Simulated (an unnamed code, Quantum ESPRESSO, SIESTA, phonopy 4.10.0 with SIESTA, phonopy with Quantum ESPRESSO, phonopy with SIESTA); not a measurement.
# KNa (Pm-3m): what a setting does to phonons from forces, part 2 of 2

Wanted: convergence of finite-displacement phonons of KNa (Pm-3m).

Quantum ESPRESSO 7.5; DFT PBE, plane waves, GBRV ultrasoft pseudopotentials (first level; the others are named where they enter).

So far, highest optical zone-centre mode (no LO-TO term) (cm⁻¹): step 5 (force constants by phonopy, Quantum ESPRESSO PBE (own cell)) 95.6; step 7 (force constants by phonopy, basis TZP) 115; step 10 (force constants by phonopy, basis SZ) 98.3; step 13 (force constants by phonopy, basis SZP) 119; step 16 (force constants by phonopy, basis DZ) 133.

The structure was built from a prototype and need not be the compound's stable phase.

**17. The two compared: Quantum ESPRESSO PBE GBRV ultrasoft 45 (own cell) and SIESTA PBE DZ (continued)**

Optical modes, paired by symmetry label. Frequencies side by side, by row:

| q (reciprocal lattice) | mode | Quantum ESPRESSO PBE GBRV ultrasoft 45 (own cell) (cm⁻¹) | SIESTA PBE DZ (cm⁻¹) |
| --- | --- | --- | --- |
| 0 0 0 | 4 | 95.59 | 133.2 |
| 0 0 0 | 5 | 95.59 | 133.2 |
| 0 0 0 | 6 | 95.59 | 133.2 |

The largest difference on the solved modes is 37.6 cm⁻¹, 39 % of the first level's highest frequency, on a mode that goes from 96 to 133 cm⁻¹.

**18. Forces on displaced atoms, basis DZP**

Strictly confined atomic orbitals (DZP) keep the basis small; forces then carry an error of the basis and a ripple from the real-space grid.

This step: DFT PBE, numerical atomic orbitals (DZP), PseudoDojo norm-conserving pseudopotentials converted to PSML (SIESTA 5.4.2).

forces.py reads:

```python
import os
import numpy as np
from ase.io import read, write
from ase.units import Rydberg
from ase.calculators.siesta import Siesta
from ase.calculators.siesta.parameters import Species
from glob import glob

def calculator(label):
    return Siesta(label='siesta', directory=label, command='mpirun -n 2 siesta < PREFIX.fdf > PREFIX.out', xc='PBE', basis_set='DZP',
                  energy_shift=0.02 * Rydberg, mesh_cutoff=800 * Rydberg, spin='non-polarized', pseudo_path=os.path.abspath('pseudo'), symlink_pseudos=True,
                  species=[Species(symbol=e, basis_set='DZP', pseudopotential=e + '.psml') for e in ['K', 'Na']],
                  fdf_arguments={'kgrid.MonkhorstPack': ['10 0 0 0.0', '0 10 0 0.0', '0 0 10 0.0'], 'SCF.DM.Tolerance': 1e-6, 'MaxSCFIterations': 200, 'SCF.MustConverge': True,
                                 'ElectronicTemperature': '0.1 eV', 'SCF.Mixer.Weight': 0.2, 'SCF.Mixer.History': 8, 'Diag.ParallelOverK': True,
                                 'Grid.CellSampling': ['0.5 0.5 0.0', '0.5 0.0 0.5', '0.0 0.5 0.5']})

forces = []
for name in sorted(glob('POSCAR-*')):
    atoms = read(name, format='vasp')
    atoms.calc = calculator(name.replace('POSCAR', 'disp'))
    forces.append(atoms.get_forces())
    print(name, 'energy', round(atoms.get_potential_energy(), 6), 'eV  largest force', round(float(abs(forces[-1]).max()), 5), 'eV/A', flush=True)
np.save('forces.npy', np.array(forces))
```

POSCAR reads:

```
K  Na
 1.0000000000000000
     4.7557446999999993    0.0000000000000000    0.0000000000000000
     0.0000000000000000    4.7557446999999993    0.0000000000000000
     0.0000000000000000    0.0000000000000000    4.7557446999999993
 K   Na 
   1   1
Direct
  0.0000000000000000  0.0000000000000000  0.0000000000000000
  0.5000000000000000  0.5000000000000000  0.5000000000000000
```

displace.py reads:

```python
import phonopy
from phonopy.interface.calculator import read_crystal_structure, write_supercells_with_displacements

cell, info = read_crystal_structure('POSCAR', interface_mode='vasp')
ph = phonopy.Phonopy(cell, supercell_matrix=[1, 1, 1], primitive_matrix='P')
ph.generate_displacements(distance=0.02)
write_supercells_with_displacements('vasp', ph.supercell, ph.supercells_with_displacements)
ph.save('phonopy_disp.yaml')
print(len(ph.supercells_with_displacements), 'displaced supercells of', len(ph.supercell), 'atoms')
```

Command:

```console
python displace.py
python forces.py
```

Hardware: 2 MPI ranks of Arm Neoverse V1, shared host.

The largest force component is 0.015 eV/Å.

**19. From forces to phonons, basis DZP**

phonons.py reads:

```python
import numpy as np
import phonopy

ph = phonopy.load('phonopy_disp.yaml', produce_fc=False, is_nac=False)
f = np.load('forces.npy')
ph.forces = f - f.mean(axis=1, keepdims=True)
ph.produce_force_constants()
ph.symmetrize_force_constants()
ph.run_qpoints([[0, 0, 0]])
print('THz', np.round(ph.qpoints.frequencies[0], 3))
ph.set_irreps([0, 0, 0], degeneracy_tolerance=0.05)
ph.show_irreps()
```

Command:

```console
python phonons.py
```

The highest optical mode goes from 96 cm⁻¹ in the first run to 117 cm⁻¹ in the same cell.

**20. The two compared: Quantum ESPRESSO PBE GBRV ultrasoft 45 (own cell) and SIESTA PBE DZP**

Numbers from this step:

| Quantity | Value |
| --- | --- |
| root-mean-square difference | 21.5 cm⁻¹ |
| largest difference | 21.5 cm⁻¹ |

Optical modes, paired by symmetry label. Frequencies side by side, by row:

| q (reciprocal lattice) | mode | Quantum ESPRESSO PBE GBRV ultrasoft 45 (own cell) (cm⁻¹) | SIESTA PBE DZP (cm⁻¹) |
| --- | --- | --- | --- |
| 0 0 0 | 4 | 95.59 | 117.1 |
| 0 0 0 | 5 | 95.59 | 117.1 |
| 0 0 0 | 6 | 95.59 | 117.1 |

The largest difference on the solved modes is 21.5 cm⁻¹, 22 % of the first level's highest frequency, on a mode that goes from 96 to 117 cm⁻¹.

**21. All levels side by side**

Results are set side by side.

Optical modes at the zone centre, no LO-TO term. Levels:

| level | volume (Å³/atom) | highest (cm⁻¹) | median (cm⁻¹) | lowest optical (cm⁻¹) | imaginary modes |
| --- | --- | --- | --- | --- | --- |
| Quantum ESPRESSO PBE GBRV ultrasoft 45 (own cell) | 53.78 | 95.6 | 95.6 | 95.6 | 0 |
| SIESTA PBE TZP | 53.78 | 115.5 | 115.5 | 115.5 | 0 |
| SIESTA PBE SZ | 53.78 | 98.3 | 98.3 | 98.3 | 0 |
| SIESTA PBE SZP | 53.78 | 119.1 | 119.1 | 119.1 | 0 |
| SIESTA PBE DZ | 53.78 | 133.2 | 133.2 | 133.2 | 0 |
| SIESTA PBE DZP | 53.78 | 117.1 | 117.1 | 117.1 | 0 |

The highest mode spans 95.6 to 133.2 cm⁻¹ over the rows.

**22. Results**

| Item | Value |
| --- | --- |
| space group after relaxation | Pm-3m |
| highest and lowest optical mode, Quantum ESPRESSO PBE GBRV ultrasoft 45 (own cell) | 96 and 96 cm⁻¹ |
| highest and lowest optical mode, SIESTA PBE TZP | 116 and 116 cm⁻¹ |
| highest and lowest optical mode, SIESTA PBE SZ | 98 and 98 cm⁻¹ |
| highest and lowest optical mode, SIESTA PBE SZP | 119 and 119 cm⁻¹ |
| highest and lowest optical mode, SIESTA PBE DZ | 133 and 133 cm⁻¹ |
| highest and lowest optical mode, SIESTA PBE DZP | 117 and 117 cm⁻¹ |
| highest optical zone-centre mode (no LO-TO term) (first level) | 95.6 cm⁻¹ |

**Reading.** No other member holds the modes within 1 cm⁻¹ of SIESTA PBE TZP; the nearest moves one by 1.6 cm⁻¹, so the series doesn't show convergence. Against the plane-wave reference SIESTA PBE TZP misses by 21 % of its highest frequency (root mean square), an offset that the series doesn't resolve (program, basis, potentials); SIESTA PBE SZ comes nearer, at 2.8 %. With Quantum ESPRESSO PBE the optical modes of KNa at the zone centre lie at 96 cm⁻¹, so it is stable at Γ. No row of the table has an imaginary mode at the zone centre; other wavevectors were not solved. All members share one cell. These are harmonic frequencies at zero temperature: anharmonic shifts and linewidths and thermal expansion are left out. In a metal the frequencies hang on the k mesh and the smearing, most of all near Kohn anomalies. The structure is a hypothetical one, built on a prototype. The electrons are smeared by 0.1 eV in the forces, which acts like an electron temperature; in a metal or semimetal, modes can move by several per cent with it and with the k mesh.

[Host names and launcher messages were left out of these logs when they were recorded.]

[Logs are printed without paths, hosts, clocks, repeated set-up lines and the standing remarks that a program may print on its own settings, such as how far it seeks lower states.]

[Hosts, paths, dates, database ids (printed as entryN), source tags and the programs' standing remarks are cut or masked in the printed files.]
